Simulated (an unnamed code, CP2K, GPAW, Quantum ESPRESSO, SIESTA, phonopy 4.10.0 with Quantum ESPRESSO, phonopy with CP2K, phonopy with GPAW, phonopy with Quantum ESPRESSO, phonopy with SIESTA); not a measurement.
# Na3TeI (Pm-3m): modes at Γ in several programs

Aim: the zone-centre modes of Na3TeI (Pm-3m) from the forces on displaced atoms, in more than one program.

Method: DFT PBEsol, plane waves, GBRV ultrasoft pseudopotentials (first level), in Quantum ESPRESSO 7.5.

The structure was built from a prototype and need not be the compound's stable phase.

### 1. The starting structure

It takes space group Pm-3m (No. 221, cubic). Conventional cell: a = 6.137 Å, b = 6.137 Å, c = 6.137 Å, α = 90.00°, β = 90.00°, γ = 90.00°. Nearest to I lie 12 Na at 4.34 Å. Nearest to Te lie 6 Na at 3.07 Å. Nearest to Na lie 2 Te at 3.07 Å. Farther neighbours and most contacts between anions are not listed.

Structure file:

```cif
data_structure
_symmetry_space_group_name_H-M 'P 1'
_symmetry_Int_Tables_number 1
_cell_length_a 6.1370
_cell_length_b 6.1370
_cell_length_c 6.1370
_cell_angle_alpha 90.000
_cell_angle_beta 90.000
_cell_angle_gamma 90.000
_cell_volume 231.14
loop_
_atom_site_label
_atom_site_type_symbol
_atom_site_fract_x
_atom_site_fract_y
_atom_site_fract_z
_atom_site_occupancy
I1 I 0.00000 0.00000 0.00000 1
Te2 Te 0.50000 0.50000 0.50000 1
Na3 Na 0.50000 0.50000 0.00000 1
Na4 Na 0.50000 0.00000 0.50000 1
Na5 Na 0.00000 0.50000 0.50000 1
```

### 2. A probe with smearing

A cheap run with smearing and empty bands tells whether the crystal has a gap, which sets the smearing width and the k meshes later on.

This step: DFT PBEsol, scalar-relativistic, plane waves, PAW; PAW set soft_1 (unnamed code).

The input, input.yaml:

```yaml
crystal:
  lattice:
    - [6.137, 0.0, 0.0]
    - [0.0, 6.137, 0.0]
    - [0.0, 0.0, 6.137]
  atoms:
    - { symbol: I, position: [0.0, 0.0, 0.0] }
    - { symbol: Te, position: [0.5, 0.5, 0.5] }
    - { symbol: Na, position: [0.5, 0.5, 0.0] }
    - { symbol: Na, position: [0.5, 0.0, 0.5] }
    - { symbol: Na, position: [0.0, 0.5, 0.5] }
kpoints:
  mp_grid: { grid: [4, 4, 4] }
hamiltonian:
  xc: pbesol
  pseudopotentials: { kind: paw, paw: { folder: soft_1 }, xc_functional: pbe }
scf:
  occupations: { method: gaussian, width: 0.1 }
output:
  forces: true
  stress: true
  eigenvalues: true
```

The run is started by

```bash
dft run input.yaml --threads 4 --pin off --max-ram 9216MiB --backend cpu --events-out ev --progress --plain --runs-dir out
```

Numbers of over 12 decimals in the logs are rounded to 6 here.

The program printed:

```text
Engine: dft, aarch64-unknown-linux-gnu
Pseudopotentials: kind: paw
Pseudopotential: I, paw, valence charge 17, recommended cutoff 420 eV (normal), soft_1/I.paw
Pseudopotential: Te, paw, valence charge 16, recommended cutoff 420 eV (normal), soft_1/Te.paw
Pseudopotential: Na, paw, valence charge 9, recommended cutoff 420 eV (normal), soft_1/Na.paw
Functional definition: PBEsol
  exchange = pbesol_x
  correlation = pbesol_c
Crystal: 5 atoms, lattice volume = 231.136 Å³
Basis set: ecut = 420 eV, 4553 PW (Γ), exchange–correlation on 90×90×90 points (8 copies of the dense FFT grid, shifted against one another)
Bands: 36, of which v1, the nominal top of the filled ones, is band 30 counted from 1 (29 counted from 0)
Symmetry: 48 space group operations
Space group: Pm-3m (ITA 221), of the structure as read, at distance tolerance 6.1e-5 Å
k-points: 10 of 64
[...]
--- Forces (eV/Å), atoms counted from 1 ---
  atom   1  I     -0.00000000    -0.00000000     0.00000000
  atom   2  Te     0.00000000    -0.00000000    -0.00000000
  atom   3  Na     0.00000000     0.00000000    -0.00000000
  atom   4  Na     0.00000000    -0.00000000     0.00000000
  atom   5  Na     0.00000000    -0.00000000     0.00000000
  max |Σ_I F_I| component: 1.68e-28 eV/Å
--- Stress (GPa, compression-positive) ---
       -1.670684       0.000000       0.000000
        0.000000      -1.670684       0.000000
        0.000000       0.000000      -1.670684
  P = ⅓ Tr σ = -1.6707 GPa (-16.707 kbar)
--- Band table (eV; the first three rows and the last of 10) ---
  k-point 0: bands = [... 26 lower, -0.1299, 0.5793, 0.5793, 0.5793, 2.6710, 4.5214, 4.5214, 7.1037, ... 1 higher]
  k-point 1: bands = [... 26 lower, -0.0449, 0.1974, 0.4907, 0.4907, 3.3391, 4.7646, 4.9415, 6.6494, ... 1 higher]
  k-point 2: bands = [... 26 lower, 0.0914, 0.0914, 0.3503, 0.3503, 4.3309, 4.7529, 5.3366, 5.7116, ... 1 higher]
  k-point 9: bands = [... 26 lower, -0.1279, -0.0619, -0.0619, -0.0619, 5.4528, 5.4528, 5.4528, 6.0710, ... 1 higher]
[key lines of the parts left out:]
SCF converged after 10 iterations
Free energy (F): -18765.791526 eV
Fermi energy:    1.627771 eV
```

Wall time 1.8 s (4 threads of Arm Neoverse V1, shared host); peak memory 0.58 GiB; 6.5 s of CPU time.

Worked out from the results:

```yaml
pressure: -1.671 GPa
gap_on_the_k_mesh: 2.092 eV
volume_per_atom: 46.23 Å³
```

A gap of 2.1 eV opens on this mesh, so the crystal is taken as an insulator; the start stands at -1.7 GPa.

### 3. The level's own cell, Quantum ESPRESSO PBEsol

A level has its own equilibrium cell, which is sought here; levels that aren't relaxed below take the first one's cell. Plane waves with GBRV ultrasoft potentials: the basis doesn't move with the atoms and converges with the cutoff.

This step: DFT PBEsol, plane waves, GBRV ultrasoft pseudopotentials (Quantum ESPRESSO 7.5).

The input, relax.py:

```python
import os
import numpy as np
from ase.io import read, write
from ase.calculators.espresso import Espresso, EspressoProfile
from ase.constraints import FixSymmetry
from ase.optimize import BFGS
from ase.filters import FrechetCellFilter

def calculator(label):
    return Espresso(profile=EspressoProfile(command='mpirun -n 4 pw.x -nk 4', pseudo_dir=os.path.abspath('pseudo')), directory=label,
                    pseudopotentials={'I': 'I.upf', 'Te': 'Te.upf', 'Na': 'Na.upf'}, kpts=(4, 4, 4),
                    input_data=dict(ecutwfc=61.0, ecutrho=366.0, occupations='smearing', smearing='gaussian', degauss=0.002, conv_thr=1e-10,
                                    mixing_beta=0.7, electron_maxstep=200, tprnfor=True, tstress=True, disk_io='none'))

atoms = read('POSCAR')
atoms.set_constraint(FixSymmetry(atoms, symprec=1e-3))
atoms.calc = calculator('relax')
opt = BFGS(FrechetCellFilter(atoms), trajectory='relax.traj')
if not opt.run(fmax=0.002, steps=80):
    raise RuntimeError('relaxation not converged')
print('cell', atoms.cell.cellpar().round(4), 'volume per atom', round(atoms.get_volume() / len(atoms), 4))
```

The input, POSCAR:

```
I  Te Na
 1.0000000000000000
     6.1369999999999996    0.0000000000000000    0.0000000000000000
     0.0000000000000000    6.1369999999999996    0.0000000000000000
     0.0000000000000000    0.0000000000000000    6.1369999999999996
 I   Te  Na 
   1   1   3
Direct
  0.0000000000000000  0.0000000000000000  0.0000000000000000
  0.5000000000000000  0.5000000000000000  0.5000000000000000
  0.5000000000000000  0.5000000000000000  0.0000000000000000
  0.5000000000000000  0.0000000000000000  0.5000000000000000
  0.0000000000000000  0.5000000000000000  0.5000000000000000
```

The run is started by

```bash
python relax.py
```

The program printed:

```text
[clock times left out]
Step          Energy          fmax
BFGS:    0    -5134.300334        0.477282
BFGS:    1    -5134.309981        0.468317
BFGS:    2    -5134.502755        0.162072
BFGS:    3    -5134.522553        0.039441
BFGS:    4    -5134.523780        0.002387
BFGS:    5    -5134.523789        0.000036
cell [ 5.7876  5.7876  5.7876 90.     90.     90.    ] volume per atom 38.7718
```

Hardware: 4 MPI ranks.

Step by step:

```
step  energy less that of the first step (eV)  volume (Å³)
   1                                   0.0000       231.14
   2                                  -0.0096       230.19
   3                                  -0.2024       204.16
   4                                  -0.2222       191.60
   5                                  -0.2234       194.00
   6                                  -0.2235       193.86
```

```
conventional cell, symmetrised  before  after   change
                         a (Å)   6.137  5.788   -5.7 %
                         b (Å)   6.137  5.788   -5.7 %
                         c (Å)   6.137  5.788   -5.7 %
              volume (Å³/atom)   46.23  38.77  -16.1 %
```

The relaxed structure:

```
CELL_PARAMETERS angstrom
5.78756 0.00000 0.00000
0.00000 5.78756 0.00000
0.00000 0.00000 5.78756
ATOMIC_POSITIONS crystal
I 0.00000 0.00000 0.00000
Te 0.50000 0.50000 0.50000
Na 0.50000 0.50000 0.00000
Na 0.50000 0.00000 0.50000
Na 0.00000 0.50000 0.50000
```

Numbers from this step:

| Item | Value |
| --- | --- |
| volume per atom | 38.77 Å³ |

The cutoff is raised for this step, since the stress converges more slowly than the forces and a low one would shrink the cell.

### 4. Forces on displaced atoms, Quantum ESPRESSO PBEsol (own cell)

At the zone centre all cells move alike, so single atoms of the unit cell are moved, by 0.02 Å along the few directions that symmetry leaves unlike.

The input, forces.py:

```python
import os
import numpy as np
from ase.io import read, write
from ase.calculators.espresso import Espresso, EspressoProfile
from glob import glob

def calculator(label):
    return Espresso(profile=EspressoProfile(command='mpirun -n 4 pw.x -nk 4', pseudo_dir=os.path.abspath('pseudo')), directory=label,
                    pseudopotentials={'I': 'I.upf', 'Te': 'Te.upf', 'Na': 'Na.upf'}, kpts=(4, 4, 4),
                    input_data=dict(ecutwfc=45.0, ecutrho=270.0, occupations='smearing', smearing='gaussian', degauss=0.002, conv_thr=1e-10,
                                    mixing_beta=0.7, electron_maxstep=200, tprnfor=True, tstress=False, disk_io='none'))

forces = []
for name in sorted(glob('POSCAR-*')):
    atoms = read(name, format='vasp')
    atoms.calc = calculator(name.replace('POSCAR', 'disp'))
    forces.append(atoms.get_forces())
    print(name, 'energy', round(atoms.get_potential_energy(), 6), 'eV  largest force', round(float(abs(forces[-1]).max()), 5), 'eV/A', flush=True)
np.save('forces.npy', np.array(forces))
```

The input, POSCAR:

```
I  Te Na
 1.0000000000000000
     5.7875566000000029    0.0000000000000000    0.0000000000000000
     0.0000000000000000    5.7875566000000029    0.0000000000000000
     0.0000000000000000    0.0000000000000000    5.7875566000000029
 I   Te  Na 
   1   1   3
Direct
  0.0000000000000000  0.0000000000000000  0.0000000000000000
  0.5000000000000000  0.5000000000000000  0.5000000000000000
  0.5000000000000000  0.5000000000000000  0.0000000000000000
  0.5000000000000000  0.0000000000000000  0.5000000000000000
  0.0000000000000000  0.5000000000000000  0.5000000000000000
```

The input, displace.py:

```python
import phonopy
from phonopy.interface.calculator import read_crystal_structure, write_supercells_with_displacements

cell, info = read_crystal_structure('POSCAR', interface_mode='vasp')
ph = phonopy.Phonopy(cell, supercell_matrix=[1, 1, 1], primitive_matrix='P')
ph.generate_displacements(distance=0.02)
write_supercells_with_displacements('vasp', ph.supercell, ph.supercells_with_displacements)
ph.save('phonopy_disp.yaml')
print(len(ph.supercells_with_displacements), 'displaced supercells of', len(ph.supercell), 'atoms')
```

The run is started by

```bash
python displace.py
python forces.py
```

The program printed:

```text
POSCAR-001 energy -5134.518673 eV  largest force 0.00823 eV/A
POSCAR-002 energy -5134.517716 eV  largest force 0.0943 eV/A
POSCAR-003 energy -5134.51819 eV  largest force 0.06974 eV/A
```

The largest force components lie between 0.0082 and 0.094 eV/Å. The forces are taken at 45 Ry, well under the cutoff of the relaxation, so they carry a larger basis error.

### 5. From forces to phonons, Quantum ESPRESSO PBEsol (own cell)

Forces over shifts give the constants, symmetry fills in the rest, and the drift of the forces is removed so that the acoustic modes vanish at Γ.

The input, phonons.py:

```python
import numpy as np
import phonopy

ph = phonopy.load('phonopy_disp.yaml', produce_fc=False, is_nac=False)
f = np.load('forces.npy')
ph.forces = f - f.mean(axis=1, keepdims=True)
ph.produce_force_constants()
ph.symmetrize_force_constants()
ph.run_qpoints([[0, 0, 0]])
print('THz', np.round(ph.qpoints.frequencies[0], 3))
ph.set_irreps([0, 0, 0], degeneracy_tolerance=0.05)
ph.show_irreps()
```

The run is started by

```bash
python phonons.py
```

The program printed:

```text
THz [-1.866 -1.866 -1.866 -1.693 -1.693 -1.693  0.     0.     0.     1.488
  1.488  1.488  7.773  7.773  7.773]

-------------------------------
  Irreducible representations
-------------------------------
q-point: [0. 0. 0.]
Point group: m-3m
Point group at q-point: m-3m

Original rotation matrices:

     1         2         3         4         5         6
 --------  --------  --------  --------  --------  --------
  1  0  0  -1  0  0   0 -1  0   0  1  0  -1  0  0   1  0  0
  0  1  0   0 -1  0   1  0  0  -1  0  0   0 -1  0   0  1  0
  0  0  1   0  0 -1   0  0  1   0  0 -1   0  0  1   0  0 -1

     7         8         9        10        11        12
 --------  --------  --------  --------  --------  --------
  0  1  0   0 -1  0   1  0  0  -1  0  0   0 -1  0   0  1  0
 -1  0  0   1  0  0   0 -1  0   0  1  0  -1  0  0   1  0  0
  0  0  1   0  0 -1   0  0 -1   0  0  1   0  0 -1   0  0  1

    13        14        15        16        17        18
 --------  --------  --------  --------  --------  --------
 -1  0  0   1  0  0   0  1  0   0 -1  0   0  0  1   0  0 -1
  0  1  0   0 -1  0   1  0  0  -1  0  0   1  0  0  -1  0  0
  0  0 -1   0  0  1   0  0 -1   0  0  1   0  1  0   0 -1  0

    19        20        21        22        23        24
 --------  --------  --------  --------  --------  --------
  0  0  1   0  0 -1   0  0  1   0  0 -1   0  0  1   0  0 -1
  0 -1  0   0  1  0  -1  0  0   1  0  0   0  1  0   0 -1  0
  1  0  0  -1  0  0   0 -1  0   0  1  0  -1  0  0   1  0  0

    25        26        27        28        29        30
 --------  --------  --------  --------  --------  --------
  0  0 -1   0  0  1   0  0 -1   0  0  1   0  0 -1   0  0  1
  1  0  0  -1  0  0   0 -1  0   0  1  0  -1  0  0   1  0  0
  0 -1  0   0  1  0  -1  0  0   1  0  0   0  1  0   0 -1  0

    31        32        33        34        35        36
 --------  --------  --------  --------  --------  --------
  0  0 -1   0  0  1   0  1  0   0 -1  0   1  0  0  -1  0  0
[...]
37        38        39        40        41        42
 --------  --------  --------  --------  --------  --------
[...]
43        44        45        46        47        48
 --------  --------  --------  --------  --------  --------
[...]
Transformation matrix:

 1.000  0.000  0.000
 0.000  1.000  0.000
 0.000  0.000  1.000

Rotation matrices after transformation matrix:

     E         i        C4        S4       C4^2       sgh
 --------  --------  --------  --------  --------  --------
[...]
C4        S4       C4^2       sgh       C2        sgd
 --------  --------  --------  --------  --------  --------
[...]
C4^2       sgh       C2        sgd       C3        S6
 --------  --------  --------  --------  --------  --------
[...]
C2        sgd       C3        S6        C4        S4
 --------  --------  --------  --------  --------  --------
[...]
C3        S6        C2        sgd       C3        S6
 --------  --------  --------  --------  --------  --------
[...]
C4        S4        C3        S6        C4        S4
 --------  --------  --------  --------  --------  --------
[...]
0  1  0   0 -1  0   0  0  1   0  0 -1   0  0  1   0  0 -1
  1  0  0  -1  0  0   1  0  0  -1  0  0   0 -1  0   0  1  0

    C3        S6        C2        sgd       C3        S6
 --------  --------  --------  --------  --------  --------
  0 -1  0   0  1  0  -1  0  0   1  0  0   0 -1  0   0  1  0
  0  0  1   0  0 -1   0  0  1   0  0 -1   0  0 -1   0  0  1
 -1  0  0   1  0  0   0  1  0   0 -1  0   1  0  0  -1  0  0

    C2        sgd       C3        S6        C4        S4
 --------  --------  --------  --------  --------  --------
 -1  0  0   1  0  0   0  1  0   0 -1  0   1  0  0  -1  0  0
  0  0 -1   0  0  1   0  0 -1   0  0  1   0  0 -1   0  0  1
  0 -1  0   0  1  0  -1  0  0   1  0  0   0  1  0   0 -1  0

Character table:

  1 (  -1.866): T1u
    ( 3,   0.0) ( 3, 180.0) ( 1,   0.0) ( 1, 180.0) ( 1, 180.0) ( 1,   0.0)
    ( 1,   0.0) ( 1, 180.0) ( 1, 180.0) ( 1,   0.0) ( 1, 180.0) ( 1,   0.0)
    ( 1, 180.0) ( 1,   0.0) ( 1, 180.0) ( 1,   0.0) ( 0,   0.0) ( 0,   0.0)
    ( 1, 180.0) ( 1,   0.0) ( 0,   0.0) ( 0,   0.0) ( 1,   0.0) ( 1, 180.0)
    ( 0,   0.0) ( 0,   0.0) ( 1, 180.0) ( 1,   0.0) ( 0,   0.0) ( 0,   0.0)
    ( 1,   0.0) ( 1, 180.0) ( 0,   0.0) ( 0,   0.0) ( 1,   0.0) ( 1, 180.0)
    ( 0,   0.0) ( 0,   0.0) ( 1, 180.0) ( 1,   0.0) ( 0,   0.0) ( 0,   0.0)
    ( 1, 180.0) ( 1,   0.0) ( 0,   0.0) ( 0,   0.0) ( 1,   0.0) ( 1, 180.0)

  4 (  -1.693): T2u
    ( 3,   0.0) ( 3, 180.0) ( 1, 180.0) ( 1,   0.0) ( 1, 180.0) ( 1,   0.0)
    ( 1, 180.0) ( 1,   0.0) ( 1, 180.0) ( 1,   0.0) ( 1,   0.0) ( 1, 180.0)
    ( 1, 180.0) ( 1,   0.0) ( 1,   0.0) ( 1, 180.0) ( 0,   0.0) ( 0,   0.0)
    ( 1,   0.0) ( 1, 180.0) ( 0,   0.0) ( 0,   0.0) ( 1, 180.0) ( 1,   0.0)
    ( 0,   0.0) ( 0,   0.0) ( 1,   0.0) ( 1, 180.0) ( 0,   0.0) ( 0,   0.0)
    ( 1, 180.0) ( 1,   0.0) ( 0,   0.0) ( 0,   0.0) ( 1, 180.0) ( 1,   0.0)
    ( 0,   0.0) ( 0,   0.0) ( 1,   0.0) ( 1, 180.0) ( 0,   0.0) ( 0,   0.0)
    ( 1,   0.0) ( 1, 180.0) ( 0,   0.0) ( 0,   0.0) ( 1, 180.0) ( 1,   0.0)

  7 (  -0.000): T1u
[...]
10 (   1.488): T1u
[...]
13 (   7.773): T1u
    ( 3,   0.0) ( 3, 180.0) ( 1,   0.0) ( 1, 180.0) ( 1, 180.0) ( 1,   0.0)
    ( 1,   0.0) ( 1, 180.0) ( 1, 180.0) ( 1,   0.0) ( 1, 180.0) ( 1,   0.0)
    ( 1, 180.0) ( 1,   0.0) ( 1, 180.0) ( 1,   0.0) ( 0,   0.0) ( 0,   0.0)
    ( 1, 180.0) ( 1,   0.0) ( 0,   0.0) ( 0,   0.0) ( 1,   0.0) ( 1, 180.0)
    ( 0,   0.0) ( 0,   0.0) ( 1, 180.0) ( 1,   0.0) ( 0,   0.0) ( 0,   0.0)
    ( 1,   0.0) ( 1, 180.0) ( 0,   0.0) ( 0,   0.0) ( 1,   0.0) ( 1, 180.0)
    ( 0,   0.0) ( 0,   0.0) ( 1, 180.0) ( 1,   0.0) ( 0,   0.0) ( 0,   0.0)
    ( 1, 180.0) ( 1,   0.0) ( 0,   0.0) ( 0,   0.0) ( 1,   0.0) ( 1, 180.0)
```

Numbers from this step:

| Property | Result |
| --- | --- |
| highest optical zone-centre mode (no LO-TO term) | 259.3 cm⁻¹ |
| lowest optical zone-centre mode | -62.24 cm⁻¹ |

No LO-TO term; unit eigenvectors of the mass-weighted matrix. Modes at Γ, with each element's share of the kinetic energy (negative means imaginary):

```
mode  frequency (cm⁻¹)  symmetry  I %  Te %  Na %
   1             -62.2       T1u   27     0    73
   2             -62.2       T1u   27     0    73
   3             -62.2       T1u   27     0    73
   4             -56.5       T2u    0     0   100
   5             -56.5       T2u    0     0   100
   6             -56.5       T2u    0     0   100
   7               0.0       T1u   39    39    21
   8               0.0       T1u   39    39    21
   9               0.0       T1u   39    39    21
  10              49.6       T1u   34    47    19
  11              49.6       T1u   34    47    19
  12              49.6       T1u   34    47    19
  13             259.3       T1u    0    13    87
  14             259.3       T1u    0    13    87
  15             259.3       T1u    0    13    87
```

Displacements in mode 3 (-62.2 cm⁻¹), the largest set to 1:
```
I1  -0.01  0.30 -0.36
Te2  0.00  0.01 -0.01
Na3  0.02 -0.83  0.05
Na4  0.02 -0.04  1.00
Na5  0.00 -0.83  1.00
```

Displacements in mode 11 (49.6 cm⁻¹), the largest set to 1:
```
I1  -0.12 -0.85 -0.47
Te2  0.14  1.00  0.55
Na3 -0.11 -0.85  0.47
Na4 -0.11  0.85 -0.47
Na5  0.12 -0.85 -0.47
```

The lowest optical mode at Γ is imaginary, 62i cm⁻¹.

### 6. Displaced cells, GPAW LDA

Plane waves don't move with the atoms and converge with the cutoff; the PAW setups add fixed atomic parts.

This step: DFT LDA, scalar-relativistic, plane waves, GPAW PAW setups (GPAW 26.7.0).

The input, forces.py:

```python
import os
import numpy as np
from ase.io import read, write
from gpaw import GPAW, PW, FermiDirac
from glob import glob
from ase.parallel import parprint, world

def calculator(label):
    return GPAW(mode=PW(650), xc='LDA', kpts={'size': (4, 4, 4), 'gamma': True}, occupations=FermiDirac(0.01),
                convergence={'forces': 1e-4, 'density': 1e-7}, maxiter=200, txt=label + '.txt')

forces = []
for name in sorted(glob('POSCAR-*')):
    atoms = read(name, format='vasp')
    atoms.calc = calculator(name.replace('POSCAR', 'disp'))
    forces.append(atoms.get_forces())
    parprint(name, 'energy', round(atoms.get_potential_energy(), 6), 'eV  largest force', round(float(abs(forces[-1]).max()), 5), 'eV/A', flush=True)
if world.rank == 0:
    np.save('forces.npy', np.array(forces))
```

POSCAR is that of step 4.

displace.py is that of step 4.

The run is started by

```bash
python displace.py
mpirun -n 4 gpaw python forces.py
```

The program printed:

```text
POSCAR-001 energy -14.66613 eV  largest force 0.00765 eV/A
POSCAR-002 energy -14.665204 eV  largest force 0.08888 eV/A
POSCAR-003 energy -14.665658 eV  largest force 0.06442 eV/A
```

Hardware: 4 MPI ranks.

Numbers from this step:

```
net force left over, by displaced cell : 0, 0, 0 eV/Å
```

The largest force components lie between 0.0076 and 0.089 eV/Å.

(Part 1 of 3 ends here.)

[Host names and launcher messages were left out of these logs when they were recorded.]

[Logs are printed without paths, hosts, clocks, repeated set-up lines and the standing remarks that a program may print on its own settings, such as how far it seeks lower states.]

[Hosts, paths, dates, database ids (printed as entryN), source tags and the programs' standing remarks are cut or masked in the printed files.]
